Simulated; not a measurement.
**GaS/GaS (GaSe type bilayer): converging the G0W0 gap**

Aim: see how the G0W0 gap of GaS/GaS (GaSe type bilayer) on PBE moves with empty bands and screening cutoff, and what each rung costs.

Main program and level: unnamed code; G0W0 on PBE, plane waves, PAW; PAW set soft_1.

## (1) Set-up

The cell holds 8 atoms: 4 Ga and 4 S. Its edges and angles: a = 3.593 Å, b = 3.593 Å, c = 47.900 Å, α = 90.0°, β = 90.0°, γ = 120.0°. Regions: layer 1 (GaS), 4 atoms (2 Ga and 2 S); layer 2 (GaS), 4 atoms (2 Ga and 2 S). Vacuum lies along c.

The structure was relaxed with PBE-D3(BJ). The runs that relaxed it are not among those shown. The Coulomb interaction is cut off across the vacuum.

## (2) 199 empty bands, screening to 30 eV

G0W0 replaces the xc potential by the self-energy, built once from these orbitals. Only a window of levels is corrected, while the sums run over the empty bands that the input names. This step takes PAW set soft_1 files.

input.yaml reads:

```yaml
crystal:
  lattice:
    - [3.5934409483, 0.0, 0.0]
    - [-1.7967204741, 3.1120111482, 0.0]
    - [0.0, 0.0, 47.9]
  atoms:
    - { symbol: Ga, position: [0.3333333333, 0.6666666667, 0.4452437401] }
    - { symbol: Ga, position: [0.3333333333, 0.6666666667, 0.3941077785] }
    - { symbol: S, position: [0.6666666667, 0.3333333333, 0.467930262] }
    - { symbol: S, position: [0.6666666667, 0.3333333333, 0.3713226345] }
    - { symbol: Ga, position: [0.6666666667, 0.3333333333, 0.605892803] }
    - { symbol: Ga, position: [0.6666666667, 0.3333333333, 0.554759299] }
    - { symbol: S, position: [0.0, 0.0, 0.6286773655] }
    - { symbol: S, position: [0.0, 0.0, 0.5320610374] }
  periodic: [true, true, false]
kpoints:
  mp_grid: { grid: [6, 6, 1] }
hamiltonian:
  xc: pbe
  pseudopotentials: { kind: paw, paw: { folder: soft_1 } }
scf:
  occupations: { method: fixed }
gw:
  n_empty_bands: 199
  ecut_chi: 30
  qp_bands: [v2, c2]
  qp_kpoints: band_edges
  screening: { model: contour_deformation }
```

Started as:

```bash
dft run input.yaml --threads 4 --pin off --max-ram 17510MiB --backend cpu --events-out ev --progress --plain --runs-dir out
```

Numbers of over 12 decimals in the logs are rounded to 6 here.

What it wrote:

```text
Engine: dft, aarch64-unknown-linux-gnu
Pseudopotentials: kind: paw
Pseudopotential: Ga, paw, valence charge 13, recommended cutoff 420 eV (normal), soft_1/Ga.paw
Pseudopotential: S, paw, valence charge 6, recommended cutoff 420 eV (normal), soft_1/S.paw
Functional definition: PBE
  parameter kappa = 0.804
  parameter beta = 0.066725
  exchange = pbe_x(kappa = kappa, mu = beta*pi^2/3)
  correlation = pbe_c(beta = beta)
Crystal: 8 atoms, lattice volume = 535.657 Å³
Basis set: ecut = 420 eV, 10277 PW (Γ)
Bands: 46, of which v1, the nominal top of the filled ones, is band 38 counted from 1 (37 counted from 0)
Symmetry: 6 space group operations
Space group: P3m1 (ITA 156), of the structure as read, at distance tolerance 8.1e-5 Å
k-points: 7 of 36 (time reversal used)
Non-local potential: Ga, projectors of the file, l = 0: 2, l = 1: 2, l = 2: 3, l = 3: 1
Non-local potential: S, projectors of the file, l = 0: 2, l = 1: 2, l = 2: 1
PAW form: soft (Blöchl's): semilocal exchange-correlation on the pseudo side does not see the compensation charge
PAW one-centre angular grid: Ga, 590 points (default); XC on 64 Gauss nodes
PAW one-centre angular grid: S, 110 points (default); XC on 64 Gauss nodes
Initial density: superposition of atomic densities (neutral atoms: chi_scale 0, normalization atom)
Initial wavefunctions: pseudopotential atomic-orbital guess
Functional: x = pbe(κ = 0.804, μ = 0.219515), c = pbe(β = 0.066725)
SCF iter   1: F=—  HF=-18746.395135 eV  |F-HF|=—  |Δ(HF+E_count)|=         —  Δρ=2.49e-2  dr2=3.77e0  ethr=3.10e-3  ⟨swp⟩=6.9  Hψ=1458  notcnv=0  defer=40
preconditioner: auto → Resta (q_TF=auto, 1.970 Å⁻¹)  ε∞=2.0  [insulator: Δε(μ)=2.344 eV  Ē_g=13.832 eV  n_scr=30 (ndim 8)  ℏωp=14.0 eV  f_vac=0.666  ε∞_Penn≈2.0  vacuum switching on, ρ_ref=1.4e-2 e/Å³]
SCF iter   2: F=—  HF=-18745.588135 eV  |F-HF|=—  |Δ(HF+E_count)|=   8.07e-1  Δρ=1.31e-2  dr2=7.38e-1  ethr=3.10e-3  ⟨swp⟩=4.6  Hψ=799  notcnv=0  defer=41
SCF iter   3: F=—  HF=-18745.538158 eV  |F-HF|=—  |Δ(HF+E_count)|=   5.00e-2  Δρ=5.75e-3  dr2=1.68e-1  ethr=9.72e-4  ⟨swp⟩=4.4  Hψ=625  notcnv=0  defer=41
SCF iter   4: F=—  HF=-18745.527666 eV  |F-HF|=—  |Δ(HF+E_count)|=   1.05e-2  Δρ=1.56e-3  dr2=9.29e-3  ethr=2.21e-4  ⟨swp⟩=3.7  Hψ=730  notcnv=0  defer=42
SCF iter   5: F=—  HF=-18745.528604 eV  |F-HF|=—  |Δ(HF+E_count)|=   9.38e-4  Δρ=3.59e-4  dr2=2.32e-3  ethr=1.22e-5  ⟨swp⟩=3.7  Hψ=763  notcnv=0  defer=42
SCF iter   6: F=—  HF=-18745.528265 eV  |F-HF|=—  |Δ(HF+E_count)|=   3.39e-4  Δρ=1.88e-4  dr2=5.51e-4  ethr=3.05e-6  ⟨swp⟩=3.4  Hψ=631  notcnv=0  defer=42
SCF iter   7: F=—  HF=-18745.528311 eV  |F-HF|=—  |Δ(HF+E_count)|=   4.60e-5  Δρ=9.05e-5  dr2=6.76e-5  ethr=7.25e-7  ⟨swp⟩=3.3  Hψ=607  notcnv=0  defer=42
SCF iter   8: F=—  HF=-18745.528337 eV  |F-HF|=—  |Δ(HF+E_count)|=   2.59e-5  Δρ=3.04e-5  dr2=7.84e-6  ethr=8.90e-8  ⟨swp⟩=2.4  Hψ=660  notcnv=0  defer=40
SCF iter   9: F=—  HF=-18745.528345 eV  |F-HF|=—  |Δ(HF+E_count)|=   8.69e-6  Δρ=2.14e-5  dr2=2.64e-5  ethr=1.03e-8  ⟨swp⟩=3.1  Hψ=663  notcnv=0  defer=40  recentre
SCF iter  10: F=—  HF=-18745.528342 eV  |F-HF|=—  |Δ(HF+E_count)|=   2.81e-6  Δρ=6.09e-6  dr2=7.12e-7  ethr=1.03e-8  ⟨swp⟩=2.6  Hψ=386  notcnv=0  defer=40
SCF iter  11: F=-18745.528343 eV  HF=-18745.528343 eV  |F-HF|=2.43e-8  |Δ(HF+E_count)|=   1.46e-7  Δρ=2.44e-6  dr2=4.11e-8  ethr=1.32e-10  ⟨swp⟩=19.0  Hψ=2136  notcnv=0
SCF 1 converged in 11 iterations: F = -18745.528343 eV  dr2 = 4.11e-8
  greatest PAW one-centre occupation: 0.995 electrons in one spin orbital (limit 2), on the Ga atom at site 4 (counted from 0), in its partial waves of l = 2
NSCF: frozen V_eff on 7 k-points
G₀W₀ screening: q 1/7
[... further progress lines ...]
SCF converged after 11 iterations
Free energy (F): -18745.528343 eV
Harris-Foulkes:  -18745.528343 eV  (|F-HF|=2.43e-8)
Internal energy: -18745.528343 eV  (E = F + TS)
E sigma→0 (E₀):  -18745.528343 eV
Fermi energy:    -5.958759 eV
--- Per-component energies (eV) ---
  E_band       = -1219.087997
  E_kinetic    = 867.845165
  E_local      = -340301.550064  (includes V_loc(G=0)·N_el)
  E_nonlocal   = -233.490668
  E_hartree    = 170333.945991
  E_xc         = -607.605216
  E_vxc        = -552.844240  (∫ρ·V_xc dr)
  E_paw        = -10400.398413  (= ΣΔE_a)
  E_vpaw       = -1666.963742  (= ΣTr[D̂ρ^β])
  E_aug_tail   = -0.000846  (compensation charges beyond the density's cutoff)
  E_ewald      = 161595.725708
  E_smearing   = -0.000000  (= −TS)
  E_closure    = 0.000000  (closes the sum)
  Σ components = -18745.528343   (vs F -18745.528343, Δ=0.00e0)
--- Band table (eV; the first three rows and the last of 7) ---
  k-point 0: bands = [... 34 lower, -6.9853, -6.9853, -6.6817, -5.9588, -3.7870, -3.4097, -2.6595, -2.5853, ... 4 higher]
  k-point 1: bands = [... 34 lower, -7.3772, -7.3244, -6.4452, -5.9874, -2.7804, -2.6629, -2.3795, -2.3099, ... 4 higher]
  k-point 2: bands = [... 34 lower, -7.9634, -7.8925, -6.7739, -6.6392, -3.6158, -3.3994, -3.1041, -2.9719, ... 4 higher]
  k-point 6: bands = [... 34 lower, -7.9208, -7.8506, -7.6234, -7.5291, -3.5627, -3.5064, -2.3891, -2.3827, ... 4 higher]
  ° read free of the cell's end (the report's vacuum.weakly_bound_levels)
--- G₀W₀: contour deformation, 6 samples at zero and on the imaginary axis and 2 off it, 36 q-points, 199 empty bands' worth ---
  eigenvalues of the whole cell's RPA ε∞ on this k-mesh (on a slab, of 1 + 4πα/V) = 1.2581, 2.9372, 2.9372; static W/v taken at q = 0 is 0.473972
  gw.qp_kpoints: band_edges: 7 of 7 stored k-points solved, in 2 passes; an edge of the gap read off the rows below is read off those points alone
    ik  band        ε_KS         Σx   Σc(E_QP)       V_xc       Z   E_QP_lin       E_QP  E_QP is
     0    37     -6.6817   -16.3413     2.0370   -13.9172  0.7654    -7.0715    -7.0689  root
     0    38     -5.9588   -16.8389     1.8640   -14.7832  0.7731    -6.1511    -6.1506  root
     0    39     -3.7870   -10.2695    -3.1405   -14.5068  0.7953    -2.6734    -2.6903  root
     0    40     -3.4097   -10.4663    -3.1829   -14.8449  0.7900    -2.1916    -2.2140  root
     1    37     -6.4452   -16.5698     2.0422   -14.2121  0.7686    -6.7622    -6.7606  root
     1    38     -5.9874   -17.1330     1.9818   -14.9581  0.7722    -6.1810    -6.1805  root
     1    39     -2.7804   -10.5680    -3.3021   -15.1500  0.7836    -1.4710    -1.5004  root
     1    40     -2.6629   -10.3522    -3.3369   -14.9878  0.7824    -1.3325    -1.3643  root
     2    37     -6.7739   -16.6580     2.0955   -14.2751  0.7667    -7.0626    -7.0612  root
     2    38     -6.6392   -16.7375     2.0545   -14.4284  0.7686    -6.8948    -6.8938  root
     2    39     -3.6158    -7.6430    -3.2020   -11.5683  0.7949    -2.8850    -2.8925  root
     2    40     -3.3994    -8.0086    -3.2035   -12.0163  0.7911    -2.5852    -2.5952  root
     3    37     -7.5018   -16.0919     2.1750   -13.5444  0.7610    -7.8771    -7.8744  root
     3    38     -7.3850   -16.1065     2.1302   -13.6260  0.7634    -7.7376    -7.7353  root
     3    39     -3.8572    -8.2910    -3.0801   -12.0627  0.7937    -3.1590    -3.1656  root
     3    40     -3.7629    -8.6174    -3.0662   -12.4994  0.7927    -2.9376    -2.9471  root
     4    37     -6.4868   -16.8219     2.0665   -14.4902  0.7691    -6.7530    -6.7520  root
     4    38     -6.3428   -17.0921     2.0741   -14.7960  0.7697    -6.5656    -6.5648  root
     4    39     -2.5570    -8.1645    -3.3340   -12.3647  0.7839    -1.6767    -1.6909  root
     4    40     -2.4878    -8.3008    -3.3524   -12.5427  0.7819    -1.5829    -1.5983  root
     5    37     -7.2508   -16.3267     2.1555   -13.8388  0.7638    -7.5852    -7.5832  root
     5    38     -7.1150   -16.4853     2.1288   -14.0552  0.7661    -7.4179    -7.4164  root
     5    39     -3.2068    -8.2148    -3.1314   -12.0439  0.7870    -2.5015    -2.5091  root
     5    40     -3.1695    -8.3248    -3.1194   -12.1398  0.7862    -2.4662    -2.4739  root
     6    37     -7.6234   -15.8717     2.0991   -13.4309  0.7673    -7.9672    -7.9651  root
     6    38     -7.5291   -16.4501     2.2412   -13.8952  0.7641    -7.8445    -7.8427  root
     6    39     -3.5627    -7.3657    -3.1024   -11.0551  0.7909    -2.9708    -2.9758  root
     6    40     -3.5064    -7.4342    -3.1079   -11.1302  0.7902    -2.9133    -2.9184  root
```

Elapsed: 4.4 min, on 4 threads of Arm Neoverse N1, shared host; peak memory 2.8 GiB.

The column dr2 measures how far the density is from self-consistency, as an energy; F and HF (Harris–Foulkes) agree once it is small.

This step gave:

* bands summed: 237
* plane waves in the screening matrix: 217
* q-points in the mesh: 36
* G0W0 gap on the mesh: 2.985 eV
* k of the valence top: 0, 0, 0
* k of the conduction bottom: 0, -0.5, 0
* starting gap on the mesh: 2.102 eV
* Z at the valence top: 0.7731
* Z at the conduction bottom: 0.7937
* least direct G0W0 gap on the computed points: 3.460 eV

The gap on the mesh goes from 2.10 eV to 2.98 eV, a correction of +0.88 eV. Between the two edge states, bare exchange in place of the xc potential would open the gap by 5.83 eV, and correlation takes back 4.94 eV.

## (3) 496 empty bands, screening to 55 eV

Bands and screening cutoff are moved together, since each hides the error of the other.

Edit input.yaml of step 2 so:

```diff
@@ -22,5 +22,6 @@
   occupations: { method: fixed }
+  convergence: { dr2_threshold: 1.0e-10 }
 gw:
-  n_empty_bands: 199
-  ecut_chi: 30
+  n_empty_bands: 496
+  ecut_chi: 55.0
   qp_bands: [v2, c2]
```

What it wrote:

```text
[...]
Crystal: 8 atoms, lattice volume = 535.657 Å³
Basis set: ecut = 420 eV, 10277 PW (Γ)
Bands: 46, of which v1, the nominal top of the filled ones, is band 38 counted from 1 (37 counted from 0)
[... 1 set-up line as in the run before ...]
[...]
k-points: 7 of 36 (time reversal used)
[...]
SCF iter   1: F=—  HF=-18746.395135 eV  |F-HF|=—  |Δ(HF+E_count)|=         —  Δρ=2.49e-2  dr2=3.77e0  ethr=3.10e-3  ⟨swp⟩=6.9  Hψ=1458  notcnv=0  defer=40
[...]
SCF iter  15: F=-18745.528343 eV  HF=-18745.528343 eV  |F-HF|=3.78e-10  |Δ(HF+E_count)|=  1.35e-10  Δρ=5.70e-8  dr2=4.54e-11  ethr=1.00e-12  ⟨swp⟩=20.4  Hψ=1796  notcnv=0
SCF 1 converged in 15 iterations: F = -18745.528343 eV  dr2 = 4.54e-11
[...]
NSCF: frozen V_eff on 7 k-points
G₀W₀ screening: q 1/7
[... further progress lines ...]
SCF converged after 15 iterations
Free energy (F): -18745.528343 eV
[...]
Internal energy: -18745.528343 eV  (E = F + TS)
E sigma→0 (E₀):  -18745.528343 eV
Fermi energy:    -5.958813 eV
[...]
--- Band table (eV; the first three rows and the last of 7) ---
  k-point 0: bands = [... 34 lower, -6.9854, -6.9854, -6.6818, -5.9588, -3.7870, -3.4098, -2.6596, -2.5853, ... 4 higher]
  k-point 1: bands = [... 34 lower, -7.3772, -7.3245, -6.4452, -5.9875, -2.7804, -2.6629, -2.3796, -2.3100, ... 4 higher]
  k-point 2: bands = [... 34 lower, -7.9634, -7.8926, -6.7739, -6.6393, -3.6159, -3.3995, -3.1041, -2.9720, ... 4 higher]
  k-point 6: bands = [... 34 lower, -7.9209, -7.8506, -7.6236, -7.5291, -3.5627, -3.5065, -2.3891, -2.3828, ... 4 higher]
  ° read free of the cell's end (the report's vacuum.weakly_bound_levels)
[...]
valence top: of the k-points left out ik 5 came nearest to being solved in a further pass, in band 38 (counted from 1, as in the quasiparticle table): it holds the edge there only if its correction is more favourable than any solved in that band by at least 1.156 eV; those differ by 0.152 eV
    conduction bottom: of the k-points left out ik 5 came nearest to being solved in a further pass, in band 39 (counted from 1, as in the quasiparticle table): it holds the edge there only if its correction is more favourable than any solved in that band by at least 0.565 eV; those differ by 0.564 eV
[...]
0    37     -6.6818   -16.3413     1.8096   -13.9172  0.7592    -7.3031    -7.2963  root
     0    38     -5.9588   -16.8389     1.5965   -14.7832  0.7656    -6.4210    -6.4181  root
     0    39     -3.7870   -10.2695    -3.3799   -14.5068  0.7881    -2.9202    -2.9297  root
     0    40     -3.4098   -10.4663    -3.4511   -14.8450  0.7825    -2.4698    -2.4823  root
     1    37     -6.4452   -16.5698     1.7809   -14.2121  0.7622    -7.0273    -7.0220  root
     1    38     -5.9875   -17.1330     1.6961   -14.9581  0.7647    -6.4695    -6.4663  root
     1    39     -2.7804   -10.5680    -3.5988   -15.1500  0.7763    -1.7813    -1.7972  root
     1    40     -2.6629   -10.3523    -3.6392   -14.9878  0.7753    -1.6495    -1.6667  root
[...]
6    37     -7.6236   -15.8717     1.8044   -13.4309  0.7625    -8.2674    -8.2599  root
     6    38     -7.5291   -16.4498     1.9527   -13.8951  0.7587    -8.1378    -8.1311  root
     6    39     -3.5627    -7.3657    -3.2705   -11.0550  0.7885    -3.1414    -3.1439  root
     6    40     -3.5065    -7.4342    -3.2758   -11.1301  0.7877    -3.0839    -3.0864  root
```

Run time: 19 min. Hardware: 4 threads; peak memory 6.9 GiB; 75 min of CPU time.

This step gave:

```
bands summed                                 : 534
plane waves in the screening matrix          : 489
q-points in the mesh                         : 36
G0W0 gap on the mesh                         : 3.065 eV
k of the valence top                         : 0, 0, 0
k of the conduction bottom                   : 0, -0.5, 0
starting gap on the mesh                     : 2.102 eV
Z at the valence top                         : 0.7656
Z at the conduction bottom                   : 0.7900
least direct G0W0 gap on the computed points : 3.488 eV
```

Against the run with 6×6×1 mesh, 199 empty bands, screening to 30 eV, PAW set soft_1 files, the gap moves by +0.08 eV.

## (4) Side by side

Times are wall times on 4 threads of Arm Neoverse N1, shared host, good to a factor of about two.

| mesh | files | frequency | bands summed | cutoff (eV) | start (eV) | G0W0 (eV) | time | host memory (GiB) |
| --- | --- | --- | --- | --- | --- | --- | --- | --- |
| 6×6×1 | PAW set soft_1 | contour deformation | 237 | 30 | 2.102 | 2.985 | 4.4 min | 2.8 |
| 6×6×1 | PAW set soft_1 | contour deformation | 534 | 55 | 2.102 | 3.065 | 19 min | 6.9 |

How the two edges are built up, in eV (the quasiparticle level is the starting level plus Σx plus Σc less Vxc):

| run | edge | start | Σx | Σc | Vxc | Z | QP |
| --- | --- | --- | --- | --- | --- | --- | --- |
| 237 bands | valence top | -5.96 | -16.84 | 1.86 | -14.78 | 0.77 | -6.15 |
| 237 bands | conduction bottom | -3.86 | -8.29 | -3.08 | -12.06 | 0.79 | -3.17 |
| 534 bands | valence top | -5.96 | -16.84 | 1.60 | -14.78 | 0.77 | -6.42 |
| 534 bands | conduction bottom | -3.86 | -8.29 | -3.27 | -12.06 | 0.79 | -3.35 |

## (5) What came out

| Item | Value |
| --- | --- |
| 237 bands, 30 eV | 2.985 eV |
| 534 bands, 55 eV | 3.065 eV |
| estimated limit in bands and cutoff | 3.13 eV |
| mesh and start | 6×6×1, PBE |

A line in one over the bands through the two rungs gives 3.13 eV, +0.06 eV from the top rung; with two points alone it is an unchecked estimate. The rungs stand 0.14 eV (237 bands) and 0.06 eV (534 bands) from it. From 237 to 534 bands the gap moves by +0.08 eV while the time grows 4.4-fold. Σc changes by −0.27 eV at the valence top and −0.19 eV at the conduction bottom, so the levels themselves move more than the gap between them. The mesh in the plane is coarse for a sheet; gap and any exciton binding can still move on denser ones. The many-body steps are scalar-relativistic: spin-orbit coupling is not in them.

[Paths, hosts, dates, memory and timing lines, banners, echoed tables and standing remarks are left out of the program output.]

[Logs are printed without paths, hosts, clocks, repeated set-up lines and the standing remarks that a program may print on its own settings, such as how far it seeks lower states.]

[Runs of the session that timed out or met a known fault of the program may be left out.]

[Cells called generated may have been cut or substituted from an entry of the Crystallography Open Database or the Materials Project.]

[Hosts, paths, dates, database ids (printed as entryN), source tags and the programs' standing remarks are cut or masked in the printed files.]
